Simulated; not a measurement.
## What other settings do to the phonons of Nb2NF2 monolayer

Wanted: the effect of changed and faulty phonon settings on Nb2NF2 monolayer.

Main program and level: unnamed code; DFT PBE, scalar-relativistic, plane waves, PAW.

### 1. Set-up

The cell holds 5 atoms: 1 N, 2 Nb and 2 F. Cell: a = 3.274 Å, b = 3.274 Å, c = 33.200 Å, α = 90.0°, β = 90.0°, γ = 120.0°. Vacuum lies along c.

As a file:

```
N Nb F
1.0
     3.27357    0.00000    0.00000
    -1.63679    2.83499    0.00000
     0.00000    0.00000   33.20000
N Nb F
1 2 2
Direct
  0.00000 0.00000 0.30120
  0.33333 0.66667 0.33183
  0.66667 0.33333 0.27058
  0.66667 0.33333 0.37150
  0.33333 0.66667 0.23090
```

### 2. Zone-centre response

The cell comes from relaxations at this level that are not shown. The zone centre comes first: it holds the modes that light can see, as far as symmetry allows. No field response is asked, since the mesh shows no gap.

input.yaml

```yaml
crystal:
  lattice:
    - [3.2735700569, 0.0, 0.0]
    - [-1.6367850284, 2.8349948303, 0.0]
    - [0.0, 0.0, 33.2]
  atoms:
    - { symbol: "N", position: [0.0, 0.0, 0.3012048193] }
    - { symbol: Nb, position: [0.3333333333, 0.6666666667, 0.3318289633] }
    - { symbol: Nb, position: [0.6666666667, 0.3333333333, 0.2705806753] }
    - { symbol: F, position: [0.6666666667, 0.3333333333, 0.3715046654] }
    - { symbol: F, position: [0.3333333333, 0.6666666667, 0.2309049732] }
  periodic: [true, true, false]
kpoints:
  mp_grid: { grid: [12, 12, 1] }
hamiltonian:
  xc: pbe
scf:
  occupations: { method: methfessel_paxton, width: 0.15 }
output:
  eigenvalues: true
phonons:
  method: dfpt
```

Launch:

```sh
> dft run input.yaml --threads 8 --pin off --max-ram 14336MiB --backend cpu --events-out ev --progress --plain --runs-dir out
```

Numbers of over 12 decimals in the logs are rounded to 6 here.

Log:

```text
Warning: crystal.symmetry: narrowed to the stabiliser of the run's FFT grids — unitary ops 12 → 6. A phonons.method: dfpt run fills in the rows of the dynamical matrix that it does not solve by its symmetry operations, which is exact only for operations that map its FFT grids onto themselves: filled in by any other, the frequencies could depend on the order in which like atoms are typed, or, by more than the grids' own error, on where the crystal sits among the grids' points. Excluded: 6 operations. The run can therefore solve more perturbations, solve them on more k-points, or both, and cost more. [rest of the remark cut]
Engine: dft, aarch64-unknown-linux-gnu
Pseudopotentials: kind: paw
Pseudopotential: N, paw, valence charge 5, recommended cutoff 420 eV (normal), N.paw
Pseudopotential: Nb, paw, valence charge 13, recommended cutoff 420 eV (normal), Nb.paw
Pseudopotential: F, paw, valence charge 7, recommended cutoff 420 eV (normal), F.paw
Functional definition: PBE
  parameter kappa = 0.804
  parameter beta = 0.066725
  exchange = pbe_x(kappa = kappa, mu = beta*pi^2/3)
  correlation = pbe_c(beta = beta)
Crystal: 5 atoms, lattice volume = 308.114 Å³
Basis set: ecut = 420 eV, 6135 PW (Γ), exchange–correlation on 48×48×450 points (8 copies of the dense FFT grid, shifted against one another)
Bands: 28, of which v1, the nominal top of the filled ones, is band 23 counted from 1 (22 counted from 0)
Symmetry: 12 space group operations
k-points: 43 of 144 (irreducible under 2 space group operations, time reversal used)
Non-local potential: N, projectors of the file, l = 0: 2, l = 1: 2, l = 2: 1
Non-local potential: Nb, projectors of the file, l = 0: 3, l = 1: 2, l = 2: 2, l = 3: 1
Non-local potential: F, projectors of the file, l = 0: 2, l = 1: 2, l = 2: 1
PAW form: soft (Blöchl's): semilocal exchange-correlation on the pseudo side does not see the compensation charge
PAW one-centre angular grid: N, 110 points (default); XC on 64 Gauss nodes
PAW one-centre angular grid: Nb, 590 points (default); XC on 64 Gauss nodes
PAW one-centre angular grid: F, 110 points (default); XC on 64 Gauss nodes
Initial density: superposition of atomic densities (neutral atoms: chi_scale 0, normalization atom), corrected by the library's trained network
Initial wavefunctions: pseudopotential atomic-orbital guess
Functional: x = pbe(κ = 0.804, μ = 0.219515), c = pbe(β = 0.066725)
SCF iter   1: F=—  HF=-11108.533451 eV  |F-HF|=—  |Δ(HF+E_count)|=         —  Δρ=4.70e-3  dr2=4.30e-2  ethr=1.77e-3  ⟨swp⟩=11.6  Hψ=8729  notcnv=0
preconditioner: auto → LDOS  [insulator: Δε(μ)=0.148 eV  Ē_g=8.461 eV  σ=0.150 eV  W_gap=0.59  n_scr=20 (ndim 8)  ℏωp=10.6 eV  f_vac=0.785  D(μ)=1.45/eV (n_scr^D=8)  ε∞_Penn≈2.6  β→1.0]
SCF iter   2: F=—  HF=-11108.533041 eV  |F-HF|=—  |Δ(HF+E_count)|=   4.10e-4  S|Δr|=    0.00e0  Δρ=2.35e-3  dr2=1.22e-2  ethr=9.55e-5  ⟨swp⟩=3.5  Hψ=3240  notcnv=0  defer=1
SCF iter   3: F=—  HF=-11108.529794 eV  |F-HF|=—  |Δ(HF+E_count)|=   3.25e-3  S|Δr|=    0.00e0  Δρ=6.59e-4  dr2=9.18e-4  ethr=2.70e-5  ⟨swp⟩=3.7  Hψ=2865  notcnv=0  defer=2
SCF iter   4: F=—  HF=-11108.529667 eV  |F-HF|=—  |Δ(HF+E_count)|=   1.27e-4  S|Δr|=    0.00e0  Δρ=1.69e-4  dr2=5.60e-5  ethr=2.04e-6  ⟨swp⟩=3.0  Hψ=2233  notcnv=0  defer=1
SCF iter   5: F=—  HF=-11108.529669 eV  |F-HF|=—  |Δ(HF+E_count)|=   2.53e-6  S|Δr|=    0.00e0  Δρ=2.90e-5  dr2=2.38e-6  ethr=1.24e-7  ⟨swp⟩=3.7  Hψ=2884  notcnv=0  defer=2
SCF iter   6: F=—  HF=-11108.529465 eV  |F-HF|=—  |Δ(HF+E_count)|=   2.04e-4  S|Δr|=    0.00e0  Δρ=8.60e-6  dr2=1.65e-7  ethr=5.30e-9  ⟨swp⟩=3.3  Hψ=2641  notcnv=0  defer=1
SCF iter   7: F=—  HF=-11108.529466 eV  |F-HF|=—  |Δ(HF+E_count)|=   7.32e-7  S|Δr|=    0.00e0  Δρ=1.97e-6  dr2=9.95e-9  ethr=3.67e-10  ⟨swp⟩=4.0  Hψ=2857  notcnv=0  defer=1
SCF iter   8: F=—  HF=-11108.529466 eV  |F-HF|=—  |Δ(HF+E_count)|=   8.03e-8  S|Δr|=    0.00e0  Δρ=5.52e-7  dr2=5.87e-10  ethr=2.21e-11  ⟨swp⟩=3.2  Hψ=2622  notcnv=0  defer=1
SCF iter   9: F=—  HF=-11108.529466 eV  |F-HF|=—  |Δ(HF+E_count)|=   1.30e-8  S|Δr|=    0.00e0  Δρ=1.36e-7  dr2=3.02e-11  ethr=1.31e-12  ⟨swp⟩=4.0  Hψ=2986  notcnv=0  defer=1
SCF iter  10: F=-11108.529466 eV  HF=-11108.529466 eV  |F-HF|=1.33e-10  |Δ(HF+E_count)|=  7.46e-10  S|Δr|=    0.00e0  Δρ=2.25e-8  dr2=6.13e-13  ethr=1.00e-12  ⟨swp⟩=18.1  Hψ=9967  notcnv=0
SCF 1 converged in 10 iterations: F = -11108.529466 eV  dr2 = 6.13e-13
  greatest PAW one-centre occupation: 0.998 electrons in one spin orbital (limit 2), on the Nb atom at site 2 (counted from 0), in its partial waves of l = 0
DFPT response loops at Γ: preconditioner auto → none (partly filled bands, converged f_vac=0.785); β = 0.50; Broyden in place of MSR1
SCF converged after 10 iterations
Stability not checked: this state was not tested for a lower state beside it, because cold or Methfessel-Paxton smearing, or corrected tetrahedra, fill the levels in a way that the test cannot read (fill_not_monotonic; see scf.lower_state_search)
Free energy (F): -11108.529466 eV
Harris-Foulkes:  -11108.529466 eV  (|F-HF|=1.33e-10)
Internal energy: -11108.533694 eV  (E = F + TS)
E sigma→0 (E₀):  -11108.530523 eV
Entropy (-TS):   0.004228 eV (0.846 meV/atom)
Fermi energy:    -3.940491 eV
Step filling:    the computed levels leave a gap of 0.0630 eV = 0.4 smearing widths at the electron count; against every level under it full and every level over it empty, smearing changes F+E_penalty+E_count by +0.818 meV and its σ→0 estimate by -0.239 meV
--- Per-component energies (eV) ---
  E_band       = -1063.928996
  E_kinetic    = 1335.857220
  E_local      = -130739.674791  (includes V_loc(G=0)·N_el)
  E_nonlocal   = 432.996257
  E_hartree    = 64489.892236
  E_xc         = -571.128330
  E_vxc        = -707.481419  (∫ρ·V_xc dr)
  E_paw        = -6674.840209  (= ΣΔE_a)
  E_vpaw       = -365.414941  (= ΣTr[D̂ρ^β])
  E_aug_tail   = 0.004210  (compensation charges beyond the density's cutoff)
  E_ewald      = 60618.359713
  E_smearing   = 0.004228  (= −TS)
  E_closure    = 0.000000  (closes the sum)
  Σ components = -11108.529466   (vs F -11108.529466, Δ=0.00e0)
--- Band table (eV; the first three rows and the last of 43) ---
  k-point 0: bands = [... 19 lower, -9.8475, -6.1868, -6.1868, -4.0623, -3.6367, -2.7211, -2.7211, -2.3178, ... 1 higher]
  k-point 1: bands = [... 19 lower, -9.8182, -6.3138, -6.0574, -4.1086, -3.4616, -2.8381, -2.7279, -2.5671, ... 1 higher]
  k-point 2: bands = [... 19 lower, -9.7982, -6.5957, -5.6972, -4.2909, -3.3914, -2.6813, -2.6083, -2.4786, ... 1 higher]
  k-point 42: bands = [... 19 lower, -9.9069, -6.2691, -5.7801, -3.8069, -2.5433, -2.4029, -1.8411, -1.7526, ... 1 higher]
--- Phonons (Γ-DFPT): 10 representative perturbations + reference, on 43 of 144 k-points (Σ response iterations 52) ---
  ASR residual: 4.440e-5 → 0.000e0 eV/Å²; symmetrization residual: 1.021e-5 eV/Å²
  The last average, over the group as it would stand without the narrowing to the FFT grids, took up to 2.657e-6 eV/Å² of the zone centre's force constants
  ASR residual per site (eV/Å²): 4.44e-5 2.30e-5 2.57e-5 7.49e-6 5.13e-6
  Γ frequencies (cm⁻¹): 0.00 0.00 0.00 154.29 154.29 209.57 209.57 240.90 240.90 271.68 324.01 391.52 418.38 625.83 625.83
  non-analytic LO–TO correction: not included (Born effective charges unavailable; polar crystals: no LO–TO splitting at Γ)
```

Run time: 76 s. Hardware: 8 threads of Arm Neoverse V1, shared host; peak memory 1.7 GiB.

Numbers from this step:

```yaml
gap_on_the_k_mesh: 0 eV
sum_rule_residual_before_enforcement: 4.44e-5 eV/Å²
point_group: -3m
area_per_atom: 1.856 Å²
highest_optical_mode_at_the_zone_centre_no_lo_to_term: 625.8 cm⁻¹
lowest_optical_zone_centre_mode: 154.3 cm⁻¹
```

Patterns of degenerate modes are one choice out of their space. The modes at Γ (shares of kinetic energy by element, %):

```
mode  frequency (cm⁻¹)  symmetry  N %  Nb %  F %
   1               0.0  acoustic    6    78   16
   2               0.0  acoustic    6    78   16
   3               0.0  acoustic    6    78   16
   4             154.3        Eg    0    63   37
   5             154.3        Eg    0    63   37
   6             209.6        Eu    0    16   84
   7             209.6        Eu    0    16   84
   8             240.9        Eg    0    37   63
   9             240.9        Eg    0    37   63
  10             271.7       A1g    0    48   52
  11             324.0       A2u   76    14    9
  12             391.5       A2u   18     8   75
  13             418.4       A1g    0    52   48
  14             625.8        Eu   94     6    0
  15             625.8        Eu   94     6    0
```

Displacements in mode 5 (154.3 cm⁻¹), the largest set to 1:
```
N1   0.00  0.00  0.00
Nb2  0.59 -0.07  0.00
Nb3 -0.59  0.07  0.00
F4   1.00 -0.12  0.00
F5  -1.00  0.12  0.00
```

Displacements in mode 9 (240.9 cm⁻¹), the largest set to 1:
```
N1   0.00  0.00  0.00
Nb2  0.35  0.03  0.00
Nb3 -0.35 -0.03  0.00
F4  -1.00 -0.09  0.00
F5   1.00  0.09  0.00
```

Before it was imposed, the acoustic sum rule was missed by 4.4e-5 eV/Å². Small misses are needed for a sound result but don't prove that mesh and cutoff are converged. The lowest optical mode is real, 154 cm⁻¹.

### 3. The dispersion

Stability and thermal properties need the whole zone. Linear response on a 6×6×1 q mesh gives force constants as far as a supercell of that size would.

input.yaml, as its differences from that of step 2:

```diff
@@ -22 +22,10 @@
   method: dfpt
+  qmesh: [6, 6, 1]
+  temperatures: { t_max: 1000, t_step: 50 }
+  qpath:
+    path:
+      - [0.0, 0.0, 0.0]
+      - [0.5, 0.0, 0.0]
+      - [0.33333333, 0.33333333, 0.0]
+      - [0.0, 0.0, 0.0]
+    npoints: 10
```

Log:

```text
[...]
Crystal: 5 atoms, lattice volume = 308.114 Å³
Basis set: ecut = 420 eV, 6135 PW (Γ), exchange–correlation on 48×48×450 points (8 copies of the dense FFT grid, shifted against one another)
Bands: 28, of which v1, the nominal top of the filled ones, is band 23 counted from 1 (22 counted from 0)
Symmetry: 12 space group operations
k-points: 19 of 144 (irreducible under 6 space group operations, time reversal used)
[...]
SCF iter   1: F=—  HF=-11108.532962 eV  |F-HF|=—  |Δ(HF+E_count)|=         —  Δρ=4.71e-3  dr2=4.30e-2  ethr=1.77e-3  ⟨swp⟩=11.7  Hψ=3866  notcnv=0
[...]
SCF iter  10: F=-11108.529466 eV  HF=-11108.529466 eV  |F-HF|=3.09e-11  |Δ(HF+E_count)|=  7.06e-10  S|Δr|=    0.00e0  Δρ=2.25e-8  dr2=6.22e-13  ethr=1.00e-12  ⟨swp⟩=17.9  Hψ=4467  notcnv=0
SCF 1 converged in 10 iterations: F = -11108.529466 eV  dr2 = 6.22e-13
[...]
phonons: the bands overlap, so this run is a metal and interpolates without the dipole-dipole term. If the crystal is really an insulator or semiconductor, its LO-TO splitting is missing
NSCF: frozen V_eff on 19 k-points
[...]
DFPT response loops at q = (0, 0, 0) (fractional): preconditioner auto → none (partly filled bands, converged f_vac=0.785); β = 0.50; Broyden in place of MSR1
[...]
SCF converged after 10 iterations
[...]
Free energy (F): -11108.529466 eV
[...]
Internal energy: -11108.533694 eV  (E = F + TS)
E sigma→0 (E₀):  -11108.530523 eV
Entropy (-TS):   0.004228 eV (0.846 meV/atom)
Fermi energy:    -3.940490 eV
[...]
--- Band table (eV; the first three rows and the last of 19) ---
  k-point 0: bands = [... 19 lower, -9.8475, -6.1868, -6.1868, -4.0623, -3.6367, -2.7211, -2.7211, -2.3178, ... 1 higher]
  k-point 1: bands = [... 19 lower, -9.8182, -6.3138, -6.0574, -4.1086, -3.4616, -2.8381, -2.7279, -2.5671, ... 1 higher]
  k-point 2: bands = [... 19 lower, -9.7982, -6.5957, -5.6972, -4.2909, -3.3914, -2.6813, -2.6083, -2.4786, ... 1 higher]
  k-point 18: bands = [... 19 lower, -9.9514, -5.3999, -5.3999, -5.3605, -2.2849, -2.2849, -1.9622, -0.9340, ... 1 higher]
--- Phonons (Γ-DFPT): 10 representative perturbations + reference (Σ response iterations 52) ---
  ASR residual: 3.009e-5 → 0.000e0 eV/Å²; symmetrization residual: 4.490e-6 eV/Å²
[...]
ASR residual per site (eV/Å²): 3.01e-5 7.26e-6 8.92e-6 6.54e-6 6.74e-6
[...]
--- Phonons (arbitrary-q DFPT): 7 irreducible q on the 6×6×1 mesh ---
  q = [0.0000, 0.0000, 0.0000] (star 1, of the zone-centre solve; hermiticity 3.44e-7, symmetrization 4.87e-11, taken by the last average 8.83e-8): -0.00 -0.00 0.00 154.29 154.29 209.57 209.57 240.90 240.90 271.68 324.01 391.52 418.38 625.83 625.83
  q = [0.0000, 0.1667, 0.0000] (star 6, 15 solved perturbations on 78 of 144 k-point pairs; hermiticity 5.62e-7, symmetrization 9.02e-11, taken by the last average 5.66e-7): -89.18 -38.85 50.09 121.75 149.02 215.96 221.85 233.49 234.04 257.73 341.51 373.63 380.89 619.91 626.41
[...]
q = [0.1667, 0.1667, 0.0000] (star 6, 10 solved perturbations in 1110 linear systems a pass and spin channel, the states on 144 of 144 k-point pairs; hermiticity 2.13e-7, symmetrization 2.05e-10, taken by the last average 6.56e-7): -127.39 -50.68 117.98 138.52 171.80 212.47 220.48 221.29 231.87 262.28 335.96 346.49 403.53 631.05 633.43
[...]
sum rule: each row above includes the acoustic sum rule's correction from the zone centre's row sums; it moved no ω² by more than (0.76 cm⁻¹)²
  mesh force constants: q→R imaginary residual 2.81e-18; ASR residual 3.009e-5 → 0.000e0 eV/Å²; symmetrization residual 7.105e-15 eV/Å²
  interpolated dispersion: 31 rows × 15 modes
  density of states and harmonic sums: on the 24×24×1 q-mesh, interpolated from the force constants of a 6×6×1 supercell (no non-analytic term)
  largest difference from the sums on the solved wave vectors: F 3.10e-2 eV, S 4.04e-5 and C_V 9.42e-6 eV/K
  zero-point energy: 0.244028 eV/cell   skipped modes (ω ≤ 0): 122, of them read as no rigid motion or as one in doubt: 119 (1.969e0 modes/cell left out, lowest -163.37 cm⁻¹)   left out of the sums: 1.32e-1 of the cell's modes: C_V's classical limit lies that fraction below 3 k_B per atom; for a crystal, a wire or a layer, F and S can be off by more, and a phonons.interpolated_qmesh denser along its periods is the remedy for the sampling
```

Wall time 17 min (8 threads); peak memory 3.1 GiB.

Numbers from this step:

```
sum-rule residual before enforcement                    : 3.01e-5 eV/Å²
lowest frequency on the path                            : -163.4 cm⁻¹
highest frequency on the path or at a solved wavevector : 642.6 cm⁻¹
lowest mode on the q mesh (acoustic modes at Γ apart)   : -163.4 cm⁻¹
```

Frequencies (cm⁻¹) solved at each irreducible wavevector; negative means imaginary. Frequencies by wavevector, by row:

```
q in reciprocal lattice units  star  mode 1  mode 2  mode 3  mode 4  mode 13  mode 14  mode 15
                        0 0 0     1       0       0       0   154.3    418.4    625.8    625.8
                   0 0.1667 0     6   -89.2   -38.9    50.1   121.8    380.9    619.9    626.4
                   0 0.3333 0     6  -121.5   -26.4   126.3   154.8    417.6    631.5    637.2
                     0 -0.5 0     3  -163.4   -61.8   163.8   175.2    439.4    618.5    633.5
              0.1667 0.1667 0     6  -127.4   -50.7     118   138.5    403.5      631    633.4
              0.1667 0.3333 0    12    -144   -75.1   134.6   164.9    431.1      628    639.1
              0.3333 0.3333 0     2  -122.5   -23.9   -23.9     193    436.8    640.5    640.5
```

Symmetry leaves 7 wavevectors to solve. The lowest mode among them, the acoustic zeros apart, lies at q = (0, -0.5, 0) and is imaginary, 163.4i cm⁻¹, so the energy falls along it.

### 4. Test: three SCF iterations

The change under test: three SCF iterations. The ground state may not be reached. Against the base run the input also has no q mesh.

input.yaml, as its differences from that of step 3:

```diff
@@ -18,2 +18,3 @@
   occupations: { method: methfessel_paxton, width: 0.15 }
+  max_iter: 3
 output:
@@ -22,10 +23 @@
   method: dfpt
-  qmesh: [6, 6, 1]
-  temperatures: { t_max: 1000, t_step: 50 }
-  qpath:
-    path:
-      - [0.0, 0.0, 0.0]
-      - [0.5, 0.0, 0.0]
-      - [0.33333333, 0.33333333, 0.0]
-      - [0.0, 0.0, 0.0]
-    npoints: 10
```

Log:

```text
Warning: crystal.symmetry: narrowed to the stabiliser of the run's FFT grids — unitary ops 12 → 6. A phonons.method: dfpt run fills in the rows of the dynamical matrix that it does not solve by its symmetry operations, which is exact only for operations that map its FFT grids onto themselves: filled in by any other, the frequencies could depend on the order in which like atoms are typed, or, by more than the grids' own error, on where the crystal sits among the grids' points. Excluded: 6 operations. The run can therefore solve more perturbations, solve them on more k-points, or both, and cost more. [rest of the remark cut]
Engine: dft, aarch64-unknown-linux-gnu
Pseudopotentials: kind: paw
Pseudopotential: N, paw, valence charge 5, recommended cutoff 420 eV (normal), N.paw
Pseudopotential: Nb, paw, valence charge 13, recommended cutoff 420 eV (normal), Nb.paw
Pseudopotential: F, paw, valence charge 7, recommended cutoff 420 eV (normal), F.paw
Functional definition: PBE
  parameter kappa = 0.804
  parameter beta = 0.066725
  exchange = pbe_x(kappa = kappa, mu = beta*pi^2/3)
  correlation = pbe_c(beta = beta)
Crystal: 5 atoms, lattice volume = 308.114 Å³
Basis set: ecut = 420 eV, 6135 PW (Γ), exchange–correlation on 48×48×450 points (8 copies of the dense FFT grid, shifted against one another)
Bands: 28, of which v1, the nominal top of the filled ones, is band 23 counted from 1 (22 counted from 0)
Symmetry: 12 space group operations
k-points: 43 of 144 (irreducible under 2 space group operations, time reversal used)
Non-local potential: N, projectors of the file, l = 0: 2, l = 1: 2, l = 2: 1
Non-local potential: Nb, projectors of the file, l = 0: 3, l = 1: 2, l = 2: 2, l = 3: 1
Non-local potential: F, projectors of the file, l = 0: 2, l = 1: 2, l = 2: 1
PAW form: soft (Blöchl's): semilocal exchange-correlation on the pseudo side does not see the compensation charge
PAW one-centre angular grid: N, 110 points (default); XC on 64 Gauss nodes
PAW one-centre angular grid: Nb, 590 points (default); XC on 64 Gauss nodes
PAW one-centre angular grid: F, 110 points (default); XC on 64 Gauss nodes
Initial density: superposition of atomic densities (neutral atoms: chi_scale 0, normalization atom), corrected by the library's trained network
Initial wavefunctions: pseudopotential atomic-orbital guess
Functional: x = pbe(κ = 0.804, μ = 0.219515), c = pbe(β = 0.066725)
SCF iter   1: F=—  HF=-11108.534513 eV  |F-HF|=—  |Δ(HF+E_count)|=         —  Δρ=4.70e-3  dr2=4.28e-2  ethr=1.77e-3  ⟨swp⟩=9.7  Hψ=18971  notcnv=0
preconditioner: auto → LDOS  [insulator: Δε(μ)=0.148 eV  Ē_g=8.461 eV  σ=0.150 eV  W_gap=0.59  n_scr=20 (ndim 8)  ℏωp=10.6 eV  f_vac=0.785  D(μ)=1.45/eV (n_scr^D=8)  ε∞_Penn≈2.6  β→1.0]
SCF iter   2: F=—  HF=-11108.532631 eV  |F-HF|=—  |Δ(HF+E_count)|=   1.88e-3  S|Δr|=    0.00e0  Δρ=2.25e-3  dr2=1.08e-2  ethr=9.51e-5  ⟨swp⟩=8.8  Hψ=9768  notcnv=0
SCF iter   3: F=—  HF=-11108.529570 eV  |F-HF|=—  |Δ(HF+E_count)|=   3.06e-3  S|Δr|=    0.00e0  Δρ=6.03e-4  dr2=7.92e-4  ethr=2.39e-5  ⟨swp⟩=7.3  Hψ=8931  notcnv=0
Error: did not converge after 3 iterations: dr2 = 7.92e-4 (threshold 1.00e-11), under the density mixer `msr1`, which `scf.mixing.algorithm: auto` chose by the deck's other keys (type `scf.mixing.algorithm: msr1` to keep it); raise `scf.max_iter`, which need not help a stalled SCF, or adjust the mixing (`scf.mixing`) or, under a smearing, its width (`scf.occupations.width`, in either direction: another width is another result); this SCF holds its density and magnetisation to the symmetry operations that it keeps, and cannot end on a state that breaks one of them: if the state sought breaks one, re-run with `crystal.symmetry.detect: [rest of the remark cut]
```

It took 3.1 s on 8 threads; peak memory 0.91 GiB.

No converged result was reached; the numbers in the log don't describe the system.

The fault put into the input: too few SCF iterations.

[end of part 1 of 2]

[Logs are printed without paths, hosts, clocks, repeated set-up lines and the standing remarks that a program may print on its own settings, such as how far it seeks lower states.]

[Hosts, paths, dates, database ids (printed as entryN), source tags and the programs' standing remarks are cut or masked in the printed files.]
